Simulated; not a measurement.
# Structural relaxation of random alloy of the zinc-blende AlAs-InAs line, x = 0.25 (64 atoms), part 3 of 3

How does random alloy of the zinc-blende AlAs-InAs line, x = 0.25 (64 atoms) relax, and what do bonds, charges and levels look like afterwards?

Kohn-Sham DFT, PBE, PAW (set soft_2), plane waves.

The cell: 24 Al, 32 As and 8 In. The host structure and its lattice constant were typed by rule, without a check against the phase diagram.

So far. Step 3 (Cell and atoms relaxed): The relaxation changed the energy by -41.7 meV/atom, and atoms moved by 0.11 Å r.m.s., 0.20 Å at most. Step 6 (K-mesh 3×3×3): Forces differ from those of the single point at the relaxed geometry by 0.52 meV/Å r.m.s.; the energy by -1.3 meV/atom. It took 24 s and 8 cycles; the reference's time can't be set against it, since the two runs asked for unlike analyses.

## 7. Functional r2SCAN (500 eV)

The meta-GGA r2SCAN uses the kinetic energy density as well as the density and its gradient. Besides, the cutoff goes from 420 to 500 eV.

This step: Kohn-Sham DFT, r2SCAN, PAW (set soft_2), plane waves.

File input.yaml:

```yaml
crystal:
  lattice:
    - [11.67201, 6.0e-05, -0.0007]
    - [6.0e-05, 11.67425, 0.00103]
    - [-0.0007, 0.00103, 11.67238]
  atoms:
    [... the 64 atom lines of step 5 ...]
kpoints:
  mp_grid: { grid: [2, 2, 2] }
hamiltonian:
  xc: r2scan
scf:
  occupations: { method: fermi_dirac, width: 0.1 }
output:
  forces: true
  stress: true
  populations: true
  dos:
    method: { smearing: { sigma: 0.08 } }
    de: 0.05
    projected: { site_lists: { Al: [Al], As: [As], In: [In] } }
  eigenvalues: true
```

The run is started by

```bash
$ dft run input.yaml --threads 6 --pin off --max-ram 102400MiB --backend cuda --events-out ev --progress --plain --runs-dir out
```

Numbers of over 12 decimals in the logs are rounded to 6 here.

The program printed:

```text
[...]
GPU FFT provider: cuFFT
GPU libraries: cuBLAS 13.8.2, cuFFT 12.4.0, cuSOLVER 12.3.4
Crystal: 64 atoms, lattice volume = 1590.501 Å³
Basis set: ecut = 500 eV, 40371 PW (Γ), exchange–correlation on 360×360×360 points (64 copies of the dense FFT grid, shifted against one another)
Bands: 394, of which v1, the nominal top of the filled ones, is band 328 counted from 1 (327 counted from 0)
Symmetry: 1 space group operations
[...]
k-points: 8
[...]
GPU buffer pool allocated for 729000 grid points (all kernels)
[...]
SCF iter   1: F=—  HF=-213565.821999 eV  |F-HF|=—  |Δ(HF+E_count)|=         —  Δρ=4.17e-3  dr2=3.70e-1  dr2_τ=2.46e-1  ethr=1.77e-3  ⟨swp⟩=7.0  Hψ=12561  notcnv=0  defer=3
[...]
SCF iter   7: F=—  HF=-213566.284305 eV  |F-HF|=—  |Δ(HF+E_count)|=   2.21e-3  Δρ=5.41e-6  dr2=9.20e-7  dr2_τ=1.11e-8  ethr=9.02e-10  ⟨swp⟩=2.0  Hψ=5670  notcnv=0  defer=204
SCF iter   8: F=-213566.284306 eV  HF=-213566.284306 eV  |F-HF|=6.00e-8  |Δ(HF+E_count)|=   2.24e-7  Δρ=1.60e-6  dr2=5.89e-8  dr2_τ=9.38e-10  ethr=1.52e-11  ⟨swp⟩=9.9  Hψ=15846  notcnv=0
SCF 1 converged in 8 iterations: F = -213566.284306 eV  dr2 = 5.89e-8
[...]
SCF converged after 8 iterations
Free energy (F): -213566.284306 eV
[...]
Internal energy: -213566.283882 eV  (E = F + TS)
E sigma→0 (E₀):  -213566.284094 eV
Entropy (-TS):   -0.000424 eV (-0.007 meV/atom)
Fermi energy:    7.046502 eV
[...]
Σ components = -213566.284306   (vs F -213566.284306, Δ=0.00e0)
--- Forces (eV/Å), atoms counted from 1 ---
  atom   1  Al    -0.00247993    -0.00303869     0.00050922
  atom   2  As     0.00066299     0.00466224     0.00316148
  atom   3  Al    -0.00784100     0.00202170    -0.00842208
  atom   4  As    -0.02614249     0.02006704     0.02561333
[...]
atom  64  As     0.04097347     0.00671346    -0.00303917
  max |Σ_I F_I| component: 3.41e-6 eV/Å
--- Stress (GPa, compression-positive) ---
       -1.936593      -0.000278      -0.002640
       -0.000279      -1.934056      -0.010956
       -0.002639      -0.010956      -1.936572
  P = ⅓ Tr σ = -1.9357 GPa (-19.357 kbar)
--- Band table (eV; the first three rows and the last of 8) ---
[...]
--- Löwdin populations: 64 sites ---
  site symbol       q [e]
     0     Al      2.5478
     1     As     15.3938
     2     Al      2.5486
[...]
63     As     15.3537
  spilling = 0.002493 (of n_electrons = 656.000000)
```

It took 20 s on 1 × NVIDIA H100 80GB HBM3 with 6 threads of AMD EPYC 7R13 (Zen 3), shared host; peak memory 3.2 GiB.

That memory is the host's; the program planned up to 21.5 GiB on the GPU.

Geometry and reference: those of the single point at the relaxed geometry.

Forces differ from those of the single point at the relaxed geometry by 17 meV/Å r.m.s.; the pressure by -1.9 GPa and the gap by +0.54 eV. It took 20 s and 8 cycles; the reference's time can't be set against it, since the two runs asked for unlike analyses.

## 8. Functional PBEsol

PBEsol restores the gradient expansion of exchange for slowly varying densities and usually gives shorter bonds in solids than PBE.

This step: Kohn-Sham DFT, PBEsol, PAW (set soft_2), plane waves.

input.yaml, as its differences from that of step 7:

```diff
@@ -10,3 +10,3 @@
 hamiltonian:
-  xc: r2scan
+  xc: pbesol
 scf:
```

The program printed:

```text
[...]
GPU FFT provider: cuFFT
GPU libraries: cuBLAS 13.8.2, cuFFT 12.4.0, cuSOLVER 12.3.4
Crystal: 64 atoms, lattice volume = 1590.501 Å³
Basis set: ecut = 420 eV, 31103 PW (Γ), exchange–correlation on 160×160×160 points (8 copies of the dense FFT grid, shifted against one another)
Bands: 394, of which v1, the nominal top of the filled ones, is band 328 counted from 1 (327 counted from 0)
Symmetry: 1 space group operations
[...]
k-points: 8
[...]
GPU buffer pool allocated for 512000 grid points (all kernels)
[...]
SCF iter   1: F=—  HF=-210832.377166 eV  |F-HF|=—  |Δ(HF+E_count)|=         —  Δρ=3.29e-3  dr2=3.34e-1  ethr=1.77e-3  ⟨swp⟩=6.5  Hψ=12487  notcnv=0  defer=1
[...]
SCF iter   7: F=—  HF=-210832.279689 eV  |F-HF|=—  |Δ(HF+E_count)|=   2.36e-6  Δρ=5.62e-6  dr2=4.98e-7  ethr=8.11e-10  ⟨swp⟩=2.0  Hψ=5627  notcnv=0  defer=17
SCF iter   8: F=-210832.279690 eV  HF=-210832.279690 eV  |F-HF|=4.33e-8  |Δ(HF+E_count)|=   5.97e-7  Δρ=1.68e-6  dr2=6.94e-8  ethr=1.52e-11  ⟨swp⟩=10.9  Hψ=16019  notcnv=0
SCF 1 converged in 8 iterations: F = -210832.279690 eV  dr2 = 6.94e-8
[...]
SCF converged after 8 iterations
Free energy (F): -210832.279690 eV
[...]
Internal energy: -210832.274416 eV  (E = F + TS)
E sigma→0 (E₀):  -210832.277053 eV
Entropy (-TS):   -0.005274 eV (-0.082 meV/atom)
Fermi energy:    6.858416 eV
[...]
Σ components = -210832.279690   (vs F -210832.279690, Δ=0.00e0)
--- Forces (eV/Å), atoms counted from 1 ---
  atom   1  Al    -0.00218642    -0.00093986     0.00079763
  atom   2  As     0.00070286     0.00121430     0.00093128
  atom   3  Al    -0.00224816    -0.00052823     0.00061046
  atom   4  As    -0.04222051     0.03802469     0.04571615
[...]
atom  64  As     0.09230255     0.00040191     0.00032430
  max |Σ_I F_I| component: 6.38e-6 eV/Å
--- Stress (GPa, compression-positive) ---
       -2.103206      -0.000134       0.000465
       -0.000134      -2.106414      -0.007152
        0.000465      -0.007152      -2.102446
  P = ⅓ Tr σ = -2.1040 GPa (-21.040 kbar)
--- Band table (eV; the first three rows and the last of 8) ---
[...]
--- Löwdin populations: 64 sites ---
  site symbol       q [e]
     0     Al      2.6132
     1     As     15.3342
     2     Al      2.6140
[...]
63     As     15.2854
  spilling = 0.002257 (of n_electrons = 656.000000)
```

Wall time 10 s (1 × NVIDIA H100 80GB HBM3 with 6 threads); peak memory 2.7 GiB.

That memory is the host's; the program planned up to 19.4 GiB on the GPU.

Geometry and reference: those of the single point at the relaxed geometry.

Forces differ from those of the single point at the relaxed geometry by 27 meV/Å r.m.s.; the pressure by -2.1 GPa and the gap by -0.078 eV.

## 9. The ladder side by side

Each row is set against the single point at the relaxed geometry (Kohn-Sham DFT, PBE, PAW (set soft_2), plane waves; r.m.s. force component 0.00187 eV/Å). Energies are set beside the reference only for runs with its functional, potentials and electron count. Times are for 1 × NVIDIA H100 80GB HBM3 with 6 threads of AMD EPYC 7R13 (Zen 3), shared host. The reference's time includes grids, which some other runs skip.

```csv
run,"Δ force, r.m.s. (meV/Å)",Δ energy (meV/atom),Δ pressure (GPa),Δ gap (eV),cycles,time,host memory (GiB),planned on the GPU (GiB)
reference,-,-,-,-,8,12 s,2.7,19
k-mesh 3×3×3,0.523,-1.26,0.0141,5.0e-4,8,24 s,2.7,30
functional r2SCAN (500 eV),16.6,-,-1.94,0.543,8,20 s,3.2,22
functional PBEsol,27.0,-,-2.10,-0.0782,8,10 s,2.7,19
```

## 10. What came out

- energy change in the relaxation: -41.68 meV/atom
- r.m.s. displacement: 0.112 Å
- largest displacement: 0.202 Å
- free energy per atom: -3329.7767 eV/atom
- density: 4.138 g/cm³
- pressure: 0.0004373 GPa
- r.m.s. force component: 0.00187 eV/Å
- gap (highest filled to lowest empty level): 1.094 eV
- wall time of the 6 DFT runs: 92 s

**Reading.** Relaxation lowers the energy by 41.7 meV/atom and moves atoms by 0.11 Å r.m.s.; the r.m.s. force component goes from 0.51 to 0.0019 eV/Å. Displacements are taken in the final cell, so they leave out its strain. By the final cutoffs no bond was broken or made. The cell shrank by 0.4 % in volume. First to last step the energy falls by 2.667 eV, across changes of basis; the largest move, 0.20 Å, is that of As36, with 1 other atom within 2 % of it. The As-In bonds change most in mean length: from 2.532 Å (spread 0.026) to 2.640 Å (spread 0.011). Counting bonds as in the table, all Al atoms have 4, all As atoms have 4 and all In atoms have 4 bonded neighbours. Between filled and empty levels lie 1.09 eV (on the run's k-points); a semilocal functional tends to put such gaps too low.

Among the changes of functional, dispersion, potentials or spin set against this reference, functional PBEsol moves the forces most, by 27 meV/Å r.m.s.

[Logs are printed without paths, hosts, clocks, repeated set-up lines and the standing remarks that a program may print on its own settings, such as how far it seeks lower states.]

[Hosts, paths, dates, database ids (printed as entryN), source tags and the programs' standing remarks are cut or masked in the printed files.]
